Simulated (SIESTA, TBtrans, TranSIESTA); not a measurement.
# Transport through 5 atomic layers of Si(001), Si-terminated, between Al(100) leads (relaxed at zero bias, lead layers held), part 4 of 5

A study of how the conductance of 5 atomic layers of Si(001), Si-terminated, between Al(100) leads (relaxed at zero bias, lead layers held) changes with the level of theory. The current runs along the third cell vector; the first and last atoms are layers of the leads.

SIESTA 5.4.2, TranSIESTA 5.4.2 and TBtrans 5.4.2; PBE, numerical atomic orbitals (DZP), PseudoDojo norm-conserving files converted to PSML; other levels are named step by step (the session's first sound run).

So far, conductance (G₀): step 5 (transmission at zero bias, case PBE, DZP) 0.705; step 7 (LDA PseudoDojo norm-conserving, case functional LDA) 0.746; step 9 (case energy shift 0.02 Ry) 0.703.

### Step 12. Transmission at zero bias, case periodic cell

This step: PBE, numerical atomic orbitals (DZP), PseudoDojo norm-conserving files converted to PSML; Hamiltonian of the periodic cell between leads' self-energies (TBtrans 5.4.2).

File TBT.fdf:

```
TS.Voltage 0 eV
TBT.HS DEV.TSHS
%block TBT.k
  12 0 0 0.0
  0 12 0 0.0
  0 0 1 0.0
%endblock TBT.k
%block TBT.Contour.line
  from -1.02 eV to 1.02 eV
  delta 0.04 eV
  method mid-rule
%endblock TBT.Contour.line
TBT.T.Bulk true
TBT.DOS.Gf true
TBT.T.Eig 0
TBT.Elecs.Eta 0.0001 eV
%include DEV.fdf
```

On the command line:

```bash
> OMP_NUM_THREADS=1 mpirun -n 4 tbtrans TBT.fdf > periodic.tbt0.out
```

The program printed:

```text
[set-up: chosen lines alone; mixer, timer, moment and ruler lines and repeats of a warning are left out throughout]
                           *  WELCOME TO TBtrans  *
reinit: Reading from file TBT.fdf
reinit: System Label: DEV
tbt: Number of transport k-points = 74
tbt: Electronic temperature (reference)             =  300.0000 K
tbt: No applied bias
tbt:           >> Electrodes <<
tbt: >> Left
tbt:   Chemical shift                               =    0.000000 eV
tbt:   Electronic temperature                       =  300.000000 K
[...]
tbt:   Electronic temperature                       =  300.000000 K
tbt:   Electrode self-energy imaginary Eta          =  0.1000E-03 eV
ts:              >> TBtrans contour <<
 Left principal cell is perfect!
 Right principal cell is perfect!
Region (15): [A]-device
  [ 9 -- 23 ]
  [ 1 -- 8 ]
  [ 9 -- 15 ]
  [ 24 -- 31 ]
  [ 17 -- 23 ]
Region (3): [TRI] device region
tbt: [memory] sum of electrode and sparse: 22.665 MB
tbt: Estimated file size of DEV.TBT.nc: 5.853 MB
[...]
Currents (ensure entire Fermi function window):
Left -> Right, V [V] / I [A]:  0.00000     V /  0.00000     A
Left -> Right, V [V] / P [W]:  0.00000     V /  0.00000     W
```

The job ended after 2.3 min (4 MPI ranks of Arm Neoverse V1, shared host; peak memory 0.27 GiB).

One spin. The transmission by energy, zero at the Fermi level:

```csv
energy (eV),transmission
-1.000,0.763
-0.920,0.769
-0.880,0.754
-0.800,0.681
-0.720,0.668
-0.640,0.621
-0.600,0.615
-0.520,0.586
-0.440,0.582
-0.360,0.627
-0.320,0.669
-0.240,0.698
-0.160,0.714
-0.120,0.710
-0.040,0.708
0.000,0.694
0.040,0.699
0.120,0.706
0.160,0.705
0.240,0.718
0.320,0.856
0.360,0.858
0.400,0.877
0.440,0.839
0.520,0.867
0.600,0.851
0.640,0.861
0.720,0.899
0.800,0.954
0.880,1.03
0.920,1.04
1.000,1.04
```

The conductance is 0.702 G0, 0.56 % under that of the case PBE, DZP. Per area that is a resistance of 0.00300 Ω µm², or 2.35 fΩ m² once the contact resistance of the lead's 3.234 channels (thermal mean) is taken off.

### Step 13. Levels compared

This step: transmission of one junction over levels of basis, functional and code, with cost (SIESTA post-processed).

The levels are set side by side. They share one geometry, unless a row names other leads, so they differ by the settings that each row names.

Times from shared hosts. Ladder, by row:

```
               level  program  T at E_F, sum over listed spins  conductance (G0)  r.m.s. of T(E) from the first row  core-minutes, all zero-bias steps
            PBE, DZP  TBtrans                           0.6982            0.7055                                  0                              64.91
      functional LDA  TBtrans                           0.7394            0.7456                            0.03835                              45.25
energy shift 0.02 Ry  TBtrans                           0.6965            0.7035                           0.005134                              42.48
       periodic cell  TBtrans                           0.6936            0.7015                            0.02113                              19.86
```

1e-10 stands for smaller values and for energies where a level's lead has no channel. The transmission by energy, zero at the Fermi level:

| energy (eV) | PBE, DZP | functional LDA | energy shift 0.02 Ry | periodic cell |
| --- | --- | --- | --- | --- |
| -1.000 | 0.772 | 0.799 | 0.766 | 0.763 |
| -0.920 | 0.772 | 0.786 | 0.766 | 0.769 |
| -0.840 | 0.714 | 0.782 | 0.705 | 0.692 |
| -0.760 | 0.681 | 0.703 | 0.678 | 0.683 |
| -0.680 | 0.680 | 0.707 | 0.676 | 0.637 |
| -0.600 | 0.640 | 0.672 | 0.639 | 0.615 |
| -0.520 | 0.603 | 0.631 | 0.602 | 0.586 |
| -0.440 | 0.598 | 0.648 | 0.597 | 0.582 |
| -0.360 | 0.631 | 0.676 | 0.630 | 0.627 |
| -0.280 | 0.674 | 0.717 | 0.672 | 0.675 |
| -0.200 | 0.711 | 0.737 | 0.708 | 0.708 |
| -0.120 | 0.709 | 0.765 | 0.710 | 0.710 |
| -0.040 | 0.714 | 0.758 | 0.711 | 0.708 |
| 0.000 | 0.698 | 0.739 | 0.696 | 0.694 |
| 0.040 | 0.704 | 0.738 | 0.702 | 0.699 |
| 0.120 | 0.694 | 0.742 | 0.692 | 0.706 |
| 0.200 | 0.711 | 0.741 | 0.707 | 0.709 |
| 0.280 | 0.765 | 0.824 | 0.768 | 0.770 |
| 0.360 | 0.878 | 0.880 | 0.861 | 0.858 |
| 0.440 | 0.866 | 0.902 | 0.860 | 0.839 |
| 0.520 | 0.878 | 0.918 | 0.876 | 0.867 |
| 0.600 | 0.857 | 0.904 | 0.859 | 0.851 |
| 0.680 | 0.862 | 0.893 | 0.858 | 0.871 |
| 0.760 | 0.876 | 0.927 | 0.879 | 0.906 |
| 0.840 | 0.915 | 0.969 | 0.900 | 1.000 |
| 0.920 | 1.04 | 1.06 | 1.04 | 1.04 |
| 1.000 | 1.05 | 1.08 | 1.04 | 1.04 |

### Step 14. The electrode run with other settings

This step: PBE, numerical atomic orbitals (DZP), PseudoDojo norm-conserving files converted to PSML; periodic bulk run (SIESTA 5.4.2).

System of this step: principal layer of the lead. The cell holds 8 atoms: 8 Al. Cell: a = 4.040 Å, b = 4.040 Å, c = 7.434 Å, α = 90.0°, β = 90.0°, γ = 90.0°. The structure's axis is c.

File ELEC.fdf:

```
SystemLabel ELEC
NumberOfAtoms 8
NumberOfSpecies 2
%block ChemicalSpeciesLabel
  1 13 Al
  2 14 Si
%endblock ChemicalSpeciesLabel
LatticeConstant 1.0 Ang
%block LatticeVectors
  4.040000 0.000000 0.000000
  0.000000 4.040000 0.000000
  0.000000 0.000000 7.433600
%endblock LatticeVectors
AtomicCoordinatesFormat Ang
%block AtomicCoordinatesAndAtomicSpecies
  0.000000 0.000000 1.010000 1
  2.020000 2.020000 1.010000 1
  2.020000 0.000000 3.030000 1
  0.000000 2.020000 3.030000 1
  0.000000 0.000000 5.050000 1
  2.020000 2.020000 5.050000 1
  2.020000 0.000000 7.070000 1
  0.000000 2.020000 7.070000 1
%endblock AtomicCoordinatesAndAtomicSpecies
XC.Functional GGA
XC.Authors PBE
PAO.BasisSize DZP
PAO.EnergyShift 0.01 Ry
PAO.SplitNorm 0.15
Mesh.Cutoff 250 Ry
ElectronicTemperature 300 K
Spin non-polarized
MaxSCFIterations 100
SCF.MustConverge true
SCF.DM.Tolerance 0.0001
SCF.H.Tolerance 0.001 eV
SCF.Mixer.Method Pulay
SCF.Mixer.Weight 0.05
SCF.Mixer.History 10
WriteMullikenPop 1
%block kgrid.MonkhorstPack
  6 0 0 0.0
  0 6 0 0.0
  0 0 12 0.0
%endblock kgrid.MonkhorstPack
Diag.ParallelOverK true
TS.HS.Save true
TS.DE.Save true
```

On the command line:

```bash
> OMP_NUM_THREADS=1 mpirun -n 4 siesta ELEC.fdf > dzp.v0.lead.out
```

The program printed:

```text
[set-up: chosen lines alone; mixer, timer, moment and ruler lines and repeats of a warning are left out throughout]
                           *  WELCOME TO SIESTA  *
reinit: Reading from file ELEC.fdf
reinit: System Label: ELEC
%block PAO.Basis                 # Define Basis set
# WARNING: This information might be incomplete!
Al                    2                    # Species label, number of l-shells
 n=3   0   2                         # n, l, Nzeta
   6.130      4.449
   1.000      1.000
 n=3   1   2 P   1                   # n, l, Nzeta, Polarization, NzetaPol
   7.969      5.883
   1.000      1.000
Si                    2                    # Species label, number of l-shells
 n=3   0   2                         # n, l, Nzeta
   5.392      3.847
   1.000      1.000
 n=3   1   2 P   1                   # n, l, Nzeta, Polarization, NzetaPol
   6.844      4.952
   1.000      1.000
%endblock PAO.Basis
siesta: System type = bulk
initatomlists: Number of atoms, orbitals, and projectors:      8   104   144
redata: Spin configuration                          = none
redata: Mesh Cutoff                                 =   250.0000 Ry
redata: Max. number of SCF Iter                     =      100
Total number of electrons:    24.000000
siesta: k-grid: Number of k-points = 240
Attempting to read DM from file... Failed...
InitMesh: MESH = 40 x 40 x 72 = 115200
InitMesh: Mesh cutoff (required, used) =   250.000   259.280 Ry
[...]
iscf     Eharris(eV)        E_KS(eV)     FreeEng(eV)     dDmax    Ef(eV) dHmax(eV)
   scf:    1     -468.430732     -500.917034     -500.926690  1.812627 -4.919221  2.136662
   scf:    2     -501.942196     -501.486646     -501.495234  0.008385 -4.905873  1.330509
   scf:    3     -501.909831     -501.854990     -501.864451  0.010899 -4.869531  0.148777
   scf:    4     -501.880268     -501.873145     -501.882104  0.016759 -4.879130  0.110690
   scf:    5     -501.875195     -501.874220     -501.883199  0.000212 -4.878537  0.092214
   scf:    6     -501.876884     -501.877162     -501.886269  0.013816 -4.886050  0.038454
   scf:    7     -501.877159     -501.877445     -501.886494  0.000456 -4.887984  0.019175
   scf:    8     -501.877351     -501.877470     -501.886554  0.000275 -4.887547  0.009436
   scf:    9     -501.877496     -501.877502     -501.886566  0.000142 -4.887917  0.005369
   scf:   10     -501.877498     -501.877502     -501.886572  0.000046 -4.887806  0.000672
SCF Convergence by DM+H criterion
max |DM_out - DM_in|         :     0.0000455557
max |H_out - H_in|      (eV) :     0.0006717969
SCF cycle converged after 10 iterations
[...]
siesta: E_KS(eV) =             -501.8775
[...]
Max    3.287436    constrained
[...]
siesta: Final energy (eV):
siesta:  Band Struct. =    -230.743026
siesta:       Kinetic =     197.289555
siesta:       Hartree =       7.992577
siesta:         Edftu =       0.000000
siesta:       Eso     =       0.000000
siesta:    Ext. field =       0.000000
siesta:         Exch. =    -206.202501
siesta:         Corr. =     -35.308924
siesta:     Bulk bias =       0.000000
siesta:   Exch.-corr. =    -241.511425
siesta:  Ion-electron =    -200.748251
siesta:       Ion-ion =    -264.899958
siesta:       Ekinion =       0.000000
siesta: D3 dispersion =       0.000000
siesta:         Total =    -501.877502
siesta:         Fermi =      -4.887806
siesta: Atomic forces (eV/Ang):
siesta:      1    0.000000   -0.000000    3.286860
siesta:      2    0.000000   -0.000000    3.286860
siesta:      3   -0.000000    0.000000    0.133640
siesta:      4    0.000000    0.000000    0.133640
siesta:      5   -0.000000    0.000000   -0.133455
siesta:      6   -0.000000   -0.000000   -0.133455
siesta:      7   -0.000000   -0.000000   -3.287436
siesta:      8    0.000000   -0.000000   -3.287436
siesta: ----------------------------------------
siesta:    Tot    0.000000   -0.000000   -0.000784
[...]
WARNING: BASIS_ENTHALPY and BASIS_HARRIS_ENTHALPY files are deprecated. They will be removed in future releases.
[...]
Mulliken Atomic Populations:
Atom #   charge [q] valence [e]  Species
     1    -0.018368    3.018368  Al
     2    -0.018368    3.018368  Al
     3     0.018404    2.981596  Al
     4     0.018404    2.981596  Al
     5     0.018374    2.981626  Al
     6     0.018374    2.981626  Al
     7    -0.018410    3.018410  Al
     8    -0.018410    3.018410  Al
--------------------
 Total     0.000000
[...]
Job completed
Job completed
```

It took 28 s on 4 MPI ranks; peak memory 0.85 GiB.

The run finished. A setting was moved off its sound value on purpose, so it serves as a test and not as the result.

The fault put into the input: an electrode period that doesn't match its atoms (period = 7.4336).

The electrode cell no longer repeats the junction's end layers, so its self-energy belongs to another crystal; the period must be that of the atoms.

[end of part 4 of 5]

[Logs are printed without paths, hosts, clocks, repeated set-up lines and the standing remarks that a program may print on its own settings, such as how far it seeks lower states.]

[Hosts, paths, dates, database ids (printed as entryN), source tags and the programs' standing remarks are cut or masked in the printed files.]

[The hand estimate by Mott's formula is printed only where it lies within 25 % of the full integral.]
